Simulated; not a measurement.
Computed results, one entry a study.

**Sn2Ge (model cell, started as cuprite): relaxing the cell for a phonon run**

The structure is cubic, space group Pn-3m (No. 224). The conventional cell has a = 5.876 Å, b = 5.876 Å, c = 5.876 Å, α = 90.00°, β = 90.00°, γ = 90.00°. Nearest to Ge lie 4 Sn at 2.54 Å. Nearest to Sn lie 2 Ge at 2.54 Å. Farther neighbours are not listed.

```xyz
6
Lattice="5.8755 0.0000 0.0000 0.0000 5.8755 0.0000 0.0000 0.0000 5.8755" Properties=species:S:1:pos:R:3 pbc="T T T"
Ge    0.0000    0.0000    0.0000
Ge    2.9378    2.9378    2.9378
Sn    1.4689    1.4689    1.4689
Sn    4.4066    4.4066    1.4689
Sn    4.4066    1.4689    4.4066
Sn    1.4689    4.4066    4.4066
```

```
method                                       : DFT LDA, scalar-relativistic, plane waves, PAW
program                                      : unnamed code
settings of one run                          : cutoff 420 eV, 6×6×6 k-mesh, Methfessel-Paxton occupations, smearing width 0.2 eV
cost                                         : 4 runs, 27 s in all on 8 threads of Arm Neoverse V2, shared host (the runs of this entry)
notes                                        : The structure was built from a prototype and need not be the compound’s stable phase. Spin-orbit coupling is left out, which can matter for the heavy elements here. The starting cell was built on a prototype and not taken from a measurement, so the phase need not exist.
space group after relaxation (within 0.01 Å) : Pn-3m
lattice constant a                           : 5.876 Å
lattice constant b                           : 5.876 Å
lattice constant c                           : 5.876 Å
volume per atom                              : 33.8 Å³
```

The forces vanish by symmetry and the pressure is 0.000 GPa, within the tolerances set. The cell now holds 33.81 Å³/atom. The relaxation keeps the symmetry of its start, so it says nothing on stability against lower symmetry.

[Logs are printed without paths, hosts, clocks, repeated set-up lines and the standing remarks that a program may print on its own settings, such as how far it seeks lower states.]

[Hosts, paths, dates, database ids (printed as entryN), source tags and the programs' standing remarks are cut or masked in the printed files.]
